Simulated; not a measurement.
## 1T-ZrSe2 monolayer in a perpendicular field

Wanted: the out-of-plane response of the 1T-ZrSe2 monolayer. A positive field points along +c.

Method: plane-wave DFT, PBEsol-D3(BJ), built-in PAW, in the first sound run; inputs show where later runs differ.

This is a report of a sequence of runs, with most program output left out.

### 1. Starting point

The cell holds 3 atoms: 2 Se and 1 Zr. Its edges and angles: a = 3.800 Å, b = 3.800 Å, c = 21.463 Å, α = 90.0°, β = 90.0°, γ = 120.0°. Vacuum lies along c.

### 2. Relaxing the slab

The starting cell is a guess, so the in-plane lattice and the atoms are relaxed first, with the slab cut off from its images along the normal. The program lengthens the vector along the normal by itself, so c and the volume that it reports differ from the typed ones.

Contents of input.yaml:

```yaml
crystal:
  lattice:
    - [3.8, 0.0, 0.0]
    - [-1.9, 3.2908965344, 0.0]
    - [0.0, 0.0, 21.4633461662]
  atoms:
    - { symbol: Se, position: [0.6666666667, 0.3333333333, 0.4193195194] }
    - { symbol: Zr, position: [0.0, 0.0, 0.5] }
    - { symbol: Se, position: [0.3333333333, 0.6666666667, 0.5806804806] }
  periodic: [true, true, false]
kpoints:
  mp_grid: { grid: [12, 12, 1] }
hamiltonian:
  xc: pbesol
  dispersion: d3bj
scf:
  occupations: { method: fermi_dirac, width: 0.05 }
  convergence: { dr2_threshold: 1.0e-09 }
relax:
  f_tol: 0.004
  max_steps: 90
  cell: {}
output:
  write_potential: true
  write_density: true
  volumetric_format: npy
```

Command:

```bash
dft run input.yaml --threads 2 --pin off --max-ram 3072MiB --backend cpu --events-out ev --progress --plain --runs-dir out
```

Elapsed: 81 s, on 2 threads of Arm Neoverse N1, shared host; peak memory 0.68 GiB; 2.6 min of CPU time.

Step by step:

| step | energy less that of the first step (eV) | largest force component (eV/Å) | volume (Å³) |
| --- | --- | --- | --- |
| 1 | 0.0000 | 1.6438 | 384.25 |
| 2 | -0.3347 | 0.2461 | 377.84 |
| 3 | -0.3597 | 0.0099 | 368.27 |
| 4 | -0.3619 | 0.0061 | 363.57 |
| 5 | -0.3619 | 0.0006 | 363.88 |
| 6* | -0.3614 | 0.0004 | 363.88 |

Relaxation steps marked * repeat the geometry before them on a plane-wave basis chosen anew for their cell, so energy and pressure can jump there.

Forces are held to the 12 operations that the run works with; a distortion that breaks them can't arise in this run.

| cell as run | before | after | change |
| --- | --- | --- | --- |
| a (Å) | 3.800 | 3.698 | -2.7 % |
| b (Å) | 3.800 | 3.698 | -2.7 % |

The atoms that moved most (Å, along periodic axes as changes of fractional coordinates times the final cell, across vacuum about the mean position):

| atom | dx | dy | dz | length |
| --- | --- | --- | --- | --- |
| Se1 | 0.000 | 0.000 | 0.138 | 0.138 |
| Se3 | 0.000 | 0.000 | -0.138 | 0.138 |

Final coordinates:

```cif
data_structure
_symmetry_space_group_name_H-M 'P 1'
_symmetry_Int_Tables_number 1
_cell_length_a 3.6979
_cell_length_b 3.6979
_cell_length_c 30.7267
_cell_angle_alpha 90.000
_cell_angle_beta 90.000
_cell_angle_gamma 120.000
_cell_volume 363.88
loop_
_atom_site_label
_atom_site_type_symbol
_atom_site_fract_x
_atom_site_fract_y
_atom_site_fract_z
_atom_site_occupancy
Se1 Se 0.66667 0.33333 0.29740 1
Zr2 Zr 0.00000 0.00000 0.34926 1
Se3 Se 0.33333 0.66667 0.40112 1
```

Numbers from this step:

```
energy at zero smearing : -14981.7131 eV
```

The lattice constant a goes from 3.800 to 3.698 Å.

### 3. Single point, field 0

A sawtooth potential applies the field, turning back in the middle of the vacuum. With the dipole correction the typed value is the field outside the slab. The induced dipole is small, so the SCF threshold is tight.

The cell differs from the one that the last finished run ended in (c 30.727 → 21.187 Å).

Contents of input.yaml:

```yaml
crystal:
  lattice:
    - [3.6979251544, 0.0, 0.0]
    - [-1.8489625772, 3.202497125, 0.0]
    - [0.0, 0.0, 21.1870917363]
  atoms:
    - { symbol: Se, position: [0.6666666667, 0.3333333333, 0.4247869463] }
    - { symbol: Zr, position: [0.0, 0.0, 0.5] }
    - { symbol: Se, position: [0.3333333333, 0.6666666667, 0.5752130537] }
kpoints:
  mp_grid: { grid: [12, 12, 1] }
  band_path:
    path: [[0, 0, 0], [0.5, 0, 0], [0.33333333, 0.33333333, 0], [0, 0, 0]]
    npoints: 16
hamiltonian:
  xc: pbesol
  dispersion: d3bj
scf:
  occupations: { method: fermi_dirac, width: 0.05 }
  convergence: { dr2_threshold: 1.0e-10 }
efield:
  axis: 3
  dipole_correction: true
  ramp_position: 0.97
  ramp_width: 0.06
  amplitude: 0
output:
  dos: { projected: true, e_range: [-6, 5] }
  bader: true
  write_potential: true
  write_density: true
  volumetric_format: npy
  elf: true
```

The job ended after 42 s (2 threads; peak memory 0.52 GiB).

Numbers from this step:

| Property | Result |
| --- | --- |
| energy at zero smearing | -14981.7144 eV |
| dipole along the normal | 2.26e-6 e·Å |
| gap along the path | 0.1998 eV |
| smallest direct gap along the path | 1.035 eV |
| ionisation energy, upper face | 5.426 eV |
| electron affinity, upper face | 5.226 eV |
| gap, the smaller of path and mesh | 0.1998 eV |

Running mean over a fixed 2.5 Å (it still follows the layers) of the planar mean; the ramp of the sawtooth is left out. The electron's electrostatic potential energy less the Fermi level by z:

| z (Å) | electron's electrostatic potential energy less the Fermi level (eV) |
| --- | --- |
| 3.0 | 5.35 |
| 3.5 | 5.35 |
| 4.0 | 5.35 |
| 4.5 | 5.35 |
| 5.0 | 5.35 |
| 5.5 | 5.35 |
| 6.0 | 5.33 |
| 6.5 | 5.23 |
| 7.0 | 4.74 |
| 7.5 | 3.44 |
| 8.0 | 1.77 |
| 8.5 | -0.190 |
| 9.0 | -2.71 |
| 9.5 | -5.86 |
| 10.0 | -7.65 |
| 10.5 | -8.10 |
| 11.0 | -7.89 |
| 11.5 | -6.76 |
| 12.0 | -3.92 |
| 12.5 | -1.01 |
| 13.0 | 1.07 |
| 13.5 | 2.84 |
| 14.0 | 4.32 |
| 14.5 | 5.12 |
| 15.0 | 5.31 |
| 15.5 | 5.34 |
| 16.0 | 5.35 |
| 16.5 | 5.35 |
| 17.0 | 5.35 |
| 17.5 | 5.35 |
| 18.0 | 5.35 |

The density of states has structure finer than the step of the table below, so its rows give means over 0.25 eV, whole bins alone (the curve runs from -6 to 2.11 eV). Peaks (eV: height): -3.900: 5.55, -3.790: 8.41, -3.630: 9.15, -2.880: 16.0, -2.660: 15.9, -1.780: 8.91, 1.880: 4.42.

Table of density of states by energy, zero at the Fermi level of the run, which the smearing sets inside the gap; means over each step:

energy (eV), density of states (states/eV a cell) and a bar:
```
    -5.25        0.0 
    -5.00        0.1 
    -4.75        1.1 ######
    -4.50        1.5 #########
    -4.25        2.4 ##############
    -4.00        2.5 ##############
    -3.75        5.0 #############################
    -3.50        3.1 ##################
    -3.25        1.0 ######
    -3.00        4.9 ############################
    -2.75        5.2 ##############################
    -2.50        4.8 ############################
    -2.25        1.9 ###########
    -2.00        1.9 ###########
    -1.75        3.8 ######################
    -1.50        3.1 ##################
    -1.25        3.0 #################
    -1.00        1.9 ###########
    -0.75        0.8 #####
    -0.50        0.3 ##
    -0.25        0.2 #
     0.00        0.0 
     0.25        0.7 ####
     0.50        1.2 #######
     0.75        1.5 ########
     1.00        2.5 ###############
     1.25        1.4 ########
     1.50        1.4 ########
     1.75        1.9 ###########
```

Projected DOS per atom over height of the atomic layer and energy from the Fermi level. Layers: Se Zr Se from below.

Values in states/eV, 22 rows by 3 columns, each cell a mean:
```
0.28 1.36 0.28
0.21 1.13 0.21
0.20 1.54 0.20
0.19 1.30 0.19
0.14 0.83 0.14
0.02 0.13 0.02
0.09 0.03 0.09
0.24 0.12 0.24
0.95 0.17 0.95
1.31 0.37 1.31
1.39 0.38 1.39
0.71 0.36 0.71
2.00 1.86 2.00
1.40 1.26 1.40
0.47 0.44 0.47
1.73 1.01 1.73
0.88 0.79 0.88
0.69 0.68 0.69
0.32 0.37 0.32
0.01 0.01 0.01
0.00 0.00 0.00
0.00 0.00 0.00
```
Columns: height of the atomic layer (Å) from 9 to 12.2; rows upwards: energy from the Fermi level (eV) from -5.96 to 2.05.

Electronic bands along the path, in eV, zero at the Fermi level of the run, which the smearing sets inside the gap:

| point | band 19 | band 20 | band 21 | band 22 | band 23 | band 24 | band 25 | band 26 |
| --- | --- | --- | --- | --- | --- | --- | --- | --- |
| Γ | -2.67 | -1.49 | -0.07 | -0.07 | 0.96 | 0.96 | 1.43 | 4.42 |
| halfway | -2.86 | -2.50 | -1.11 | -1.08 | 0.58 | 2.16 | 2.31 | 3.65 |
| M | -2.93 | -2.68 | -1.78 | -1.17 | 0.13 | 2.65 | 3.08 | 4.79 |
| halfway | -2.83 | -2.66 | -2.33 | -1.85 | 1.02 | 2.57 | 2.74 | 4.11 |
| K | -3.78 | -2.43 | -2.43 | -2.29 | 1.84 | 2.31 | 2.31 | 4.44 |
| halfway | -3.18 | -2.29 | -2.00 | -1.07 | 1.21 | 1.60 | 2.73 | 3.69 |
| Γ | -2.67 | -1.49 | -0.07 | -0.07 | 0.96 | 0.96 | 1.43 | 4.42 |

Valence density in the ca plane at fractional y = 0.000, with atoms of Zr within 0.2 Å of it. It is the smooth field of the valence electrons, not physical close to the nuclei.

Values in e/Å³, 6 rows by 16 columns, each cell a mean:
```
0.0 0.0 0.0 0.0 0.0 0.0 0.0 0.1 2.3 2.2 0.1 0.0 0.0 0.0 0.0 0.0
0.0 0.0 0.0 0.0 0.0 0.0 0.1 0.2 0.5 0.5 0.2 0.1 0.0 0.0 0.0 0.0
0.0 0.0 0.0 0.0 0.0 0.0 0.1 0.4 0.2 0.2 0.4 0.1 0.0 0.0 0.0 0.0
0.0 0.0 0.0 0.0 0.0 0.0 0.1 0.3 0.2 0.2 0.3 0.1 0.0 0.0 0.0 0.0
0.0 0.0 0.0 0.0 0.0 0.0 0.1 0.2 0.9 0.9 0.2 0.1 0.0 0.0 0.0 0.0
0.0 0.0 0.0 0.0 0.0 0.0 0.0 0.1 2.7 2.6 0.1 0.0 0.0 0.0 0.0 0.0
```
Columns run along c (16.0 Å, from fractional 0.08 to 0.84 of the cell), rows up along a (3.7 Å). Atoms in or near the plane, at fractional coordinates: Zr at (0.50, 0.00).

ELF in the ca plane at fractional y = 0.000, with atoms of Zr within 0.2 Å of it. It is the smooth field of the valence electrons, not physical close to the nuclei.

Values, 6 rows by 16 columns, each cell a mean:
```
0.00 0.00 0.00 0.00 0.00 0.01 0.08 0.15 0.60 0.59 0.15 0.07 0.01 0.00 0.00 0.00
0.00 0.00 0.00 0.00 0.00 0.05 0.36 0.54 0.30 0.30 0.54 0.35 0.05 0.00 0.00 0.00
0.00 0.00 0.00 0.00 0.01 0.16 0.62 0.73 0.41 0.42 0.73 0.61 0.15 0.01 0.00 0.00
0.00 0.00 0.00 0.00 0.01 0.13 0.57 0.71 0.34 0.35 0.71 0.56 0.12 0.01 0.00 0.00
0.00 0.00 0.00 0.00 0.00 0.03 0.25 0.40 0.41 0.40 0.40 0.24 0.03 0.00 0.00 0.00
0.00 0.00 0.00 0.00 0.00 0.00 0.05 0.10 0.57 0.57 0.10 0.05 0.00 0.00 0.00 0.00
```
Columns run along c (16.0 Å, from fractional 0.08 to 0.84 of the cell), rows up along a (3.7 Å). Atoms in or near the plane, at fractional coordinates: Zr at (0.50, 0.00).

Electrostatic potential energy in the ca plane at fractional y = 0.000, with atoms of Zr within 0.2 Å of it. With pseudopotentials it is smooth inside the atoms' cores, unlike the true potential.

Values in eV, 6 rows by 16 columns, each cell a mean:
```
  4   4   4   4   4   4   4  -2 -30 -29  -1   4   4   4   4   4
  4   4   4   4   4   4   3  -1 -11 -11   0   3   4   4   4   4
  4   4   4   4   4   4   2  -3  -1  -1  -3   2   4   4   4   4
  4   4   4   4   4   4   2  -2  -2  -2  -2   2   4   4   4   4
  4   4   4   4   4   4   3  -1 -18 -17   0   3   4   4   4   4
  4   4   4   4   4   4   4  -2 -32 -31  -2   4   4   4   4   4
```
Columns run along c (16.0 Å, from fractional 0.08 to 0.84 of the cell; values clipped at the 3rd and 97th percentile), rows up along a (3.7 Å). Atoms in or near the plane, at fractional coordinates: Zr at (0.50, 0.00).

The gap is 0.20 eV, with the valence edge 5.43 eV and the conduction edge 5.23 eV under the upper vacuum level.

### 4. Single point, field 0.05 V/Å

Edit input.yaml of step 3 so:

```diff
@@ -25,6 +25,4 @@
   ramp_width: 0.06
-  amplitude: 0
+  amplitude: 0.05
 output:
-  dos: { projected: true, e_range: [-6, 5] }
-  bader: true
   write_potential: true
@@ -32,2 +30 @@
   volumetric_format: npy
-  elf: true
```

Wall time 25 s (2 threads); peak memory 0.48 GiB.

The dipole is 0.0173 e·Å, and the gap 0.200 eV.

### 5. Atoms held, field -0.05 V/Å

Edit input.yaml of step 4 so:

```diff
@@ -25,3 +25,3 @@
   ramp_width: 0.06
-  amplitude: 0.05
+  amplitude: -0.05
 output:
```

It took 24 s on 2 threads; peak memory 0.48 GiB; 45 s of CPU time.

The dipole is -0.0173 e·Å, and the gap 0.200 eV.

### 6. Single point, field 0.1 V/Å

Edit input.yaml of step 5 so:

```diff
@@ -25,3 +25,3 @@
   ramp_width: 0.06
-  amplitude: -0.05
+  amplitude: 0.1
 output:
```

Wall time 25 s (2 threads); peak memory 0.47 GiB.

The dipole is 0.0346 e·Å, and the gap 0.200 eV.

### 7. Atoms held, field 0.2 V/Å

Edit input.yaml of step 6 so:

```diff
@@ -25,3 +25,3 @@
   ramp_width: 0.06
-  amplitude: 0.1
+  amplitude: 0.2
 output:
```

Run time: 25 s. Hardware: 2 threads; peak memory 0.48 GiB.

The dipole is 0.0692 e·Å, and the gap 0.200 eV.

### 8. Atoms held, field 0.3 V/Å

Edit input.yaml of step 7 so:

```diff
@@ -25,4 +25,6 @@
   ramp_width: 0.06
-  amplitude: 0.2
+  amplitude: 0.3
 output:
+  dos: { projected: true, e_range: [-6, 5] }
+  bader: true
   write_potential: true
@@ -30 +32,2 @@
   volumetric_format: npy
+  elf: true
```

Run time: 46 s. Hardware: 2 threads; peak memory 0.51 GiB; 88 s of CPU time.

The dipole is 0.104 e·Å, and the gap 0.200 eV.

### 9. Response, atoms held

This step: plane-wave DFT, PBEsol-D3(BJ), built-in PAW; response to a field along the normal, atoms held.

The dipoles give the slope, and the difference of two potentials shows where the field is screened.

Numbers from this step:

```yaml
equivalent_conductor_thickness_p_eps_0ae: 5.283 Å
distance_between_the_outer_atoms: 3.187 Å
```

Table of dipole of the cell by applied field:

| applied field (V/Å) | dipole of the cell (e·Å) |
| --- | --- |
| -0.050 | -0.0173 |
| 0.000 | 2.3e-6 |
| 0.050 | 0.0173 |
| 0.100 | 0.0346 |
| 0.200 | 0.0692 |
| 0.300 | 0.104 |

Local field over the applied field, running mean. From the potentials at -0.05 and 0.05 V/Å; running mean over 2.5 Å. Table of local field over applied field by z:

z (Å), local field over applied field and a bar:
```
     4.12      1.000 ##############################
     4.56      0.999 ##############################
     5.00      0.997 ##############################
     5.44      0.991 ##############################
     5.89      0.977 #############################
     6.33      0.942 ############################
     6.77      0.869 ##########################
     7.21      0.747 ######################
     7.65      0.595 #################
     8.09      0.436 ############
     8.53      0.283 ########
     8.98      0.158 ####
     9.42      0.085 #
     9.86      0.056 
    10.30      0.043 
    10.89      0.043 
    11.33      0.056 
    11.77      0.084 #
    12.21      0.158 ####
    12.65      0.283 ########
    13.09      0.436 ############
    13.54      0.595 #################
    13.98      0.747 ######################
    14.42      0.869 ##########################
    14.86      0.942 ############################
    15.30      0.977 #############################
    15.74      0.991 ##############################
    16.18      0.997 ##############################
    16.63      0.999 ##############################
    17.07      1.000 ##############################
```

Electrons, planar mean, per unit field. Induced electron density against z:

| z (Å) | induced electron density (e/Å³ per V/Å) |
| --- | --- |
| 4.12 | 1.6e-6 |
| 4.56 | 4.7e-6 |
| 5.00 | 1.3e-5 |
| 5.44 | 3.8e-5 |
| 5.89 | 1.0e-4 |
| 6.33 | 2.7e-4 |
| 6.77 | 6.8e-4 |
| 7.21 | 0.00158 |
| 7.65 | 0.00301 |
| 8.09 | 0.00372 |
| 8.53 | 0.00193 |
| 8.98 | 5.3e-4 |
| 9.42 | 5.5e-4 |
| 9.86 | -4.0e-4 |
| 10.30 | -5.8e-4 |
| 10.89 | 5.8e-4 |
| 11.33 | 4.0e-4 |
| 11.77 | -5.5e-4 |
| 12.21 | -5.3e-4 |
| 12.65 | -0.00193 |
| 13.09 | -0.00372 |
| 13.54 | -0.00301 |
| 13.98 | -0.00158 |
| 14.42 | -6.8e-4 |
| 14.86 | -2.7e-4 |
| 15.30 | -1.0e-4 |
| 15.74 | -3.8e-5 |
| 16.18 | -1.3e-5 |
| 16.63 | -4.7e-6 |
| 17.07 | -1.6e-6 |

The smaller of the gaps on the path and on the k-mesh, counted as 0 under 0.03 eV. The gap stays at 0.200 eV for applied field from -0.05 to 0.3 V/Å.

By hand: between -0.05 and 0.05 V/Å the dipole changes by 0.03457 e·Å, a slope of 0.3457 e·Å²/V. A perfect conductor of thickness t has p = ε₀AEt, so t = 180.95 × 0.3457 / 11.843 = 5.28 Å (e/ε₀ = 180.95 V·Å, A in Å²).

The induced dipole is that of a conductor 5.28 Å thick.

(Part 1 of 2 ends here.)

[Logs are printed without paths, hosts, clocks, repeated set-up lines and the standing remarks that a program may print on its own settings, such as how far it seeks lower states.]

[Hosts, paths, dates, database ids (printed as entryN), source tags and the programs' standing remarks are cut or masked in the printed files.]

[Maps of the electrostatic potential energy from the program leave out the sawtooth potential of an applied field or a dipole correction, so their vacuum need not be flat; planar profiles and work functions include it.]

[The density of states shown here was stored with 400 of the rows of the run's finer table, so its peaks can read low, often by over a quarter, or be missed, and its means over a window can be off by a tenth or more.]
